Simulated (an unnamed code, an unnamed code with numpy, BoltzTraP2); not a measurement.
# LuAlN2 (invented, alpha-NaFeO2 type): Seebeck coefficient, 300 K against p-type doping, fitted and tested on a withheld row

System: LuAlN2 (invented, alpha-NaFeO2 type), 1 Al, 1 Lu and 2 N in the cell, space group R-3m. Cell as run: a = 5.405, b = 5.405, c = 5.405 Å, angles 34.0, 34.0, 34.0°, 4 atoms. From the study “LuAlN2 (invented, alpha-NaFeO2 type): band edges, effective masses and transport”.

Method: DFT PBE, scalar-relativistic, plane waves, PAW (unnamed code). Settings shared by all rows: cutoff 420 eV. Semilocal functionals usually give gaps that are too small, and light masses that are too light along with them. Spin–orbit coupling is left out, which can shift and split bands of the heavier elements. The structure was built on a prototype and is not known to exist; its stability against other structures was not tested.

Boltzmann transport in rigid bands with a constant relaxation time, without phonon drag. Mean of the diagonal.

Computed values, one withheld:

| p-type doping (cm⁻³) | Seebeck coefficient, 300 K (μV/K) |
| --- | --- |
| 1.000e17 | 614.7 |
| 1.000e18 | 417.2 |
| 3.000e18 | ? |
| 1.000e19 | 226.7 |
| 3.000e19 | 146.7 |
| 1.000e20 | 79.1 |
| 3.000e20 | 44.7 |
| 1.000e21 | 27.7 |

**Question.** What Seebeck coefficient, 300 K should the row at p-type doping = 3.000e18 cm⁻³ hold? Fit a suitable law to the other rows.

**Law.** For a non-degenerate semiconductor the Seebeck coefficient moves by (k/e) ln 10 = 198 μV/K for each decade of carriers, a straight line in log10 n. Only rows with |S| over 200 μV/K (a picked bound, near the onset of degeneracy) and past any maximum of |S| are used. In symbols, S = c0 + c1 log10 n, with Seebeck coefficient, 300 K in μV/K.

**Fit.** Least squares on 3 rows: the means are 18 for log10 n and 419.533 for the value; the sums about the means are Sxx = 2 and Sxy = -388. So c1 = Sxy/Sxx = -194 and c0 = 419.533 − c1 × 18 = 3911.53.

| p-type doping (cm⁻³) | log10 n | computed | fit | computed − fit |
| --- | --- | --- | --- | --- |
| 1.000e17 | 17 | 614.7 | 613.53 | 1.17 |
| 1.000e18 | 18 | 417.2 | 419.53 | -2.33 |
| 1.000e19 | 19 | 226.7 | 225.53 | 1.17 |

The slope is -194 μV/K a decade, 98 % of the non-degenerate 198.

**Prediction.** At p-type doping = 3.000e18 cm⁻³, log10 n = 18.477, so the law predicts 326.99 μV/K. The computed value is 324.4 μV/K, 2.59 below the prediction (0.8 % of it). The row lies between fitted rows, so this is an interpolation.

Wall times in the study that this comes from, which may hold more runs than are used here (unnamed code, PBE, LuAlN2, 4 atoms, cutoff 420 eV), all on 2 threads of AMD EPYC 9R45 (Zen 5), shared host:

| run | k-mesh | dense mesh | runs | wall time |
| --- | --- | --- | --- | --- |
| SCF | 9×9×9 | – | 1 | 1.2 s |
| cell relaxation | 9×9×9 | – | 1 | 8.4 s |
| cell relaxation | 12×12×12 | – | 2 | 8.3 to 13 s each |
| SCF | 12×12×12 | – | 1 | 2.5 s |
| SCF, dense-mesh levels and bands, from a saved state | 12×12×12 | 18×18×18 | 1 | 7.5 s |
| SCF and states at listed k-points, from a saved state | 12×12×12 | – | 1 | 3.4 s |

[Hosts, paths, dates, database ids (printed as entryN), source tags and the programs' standing remarks are cut or masked in the printed files.]
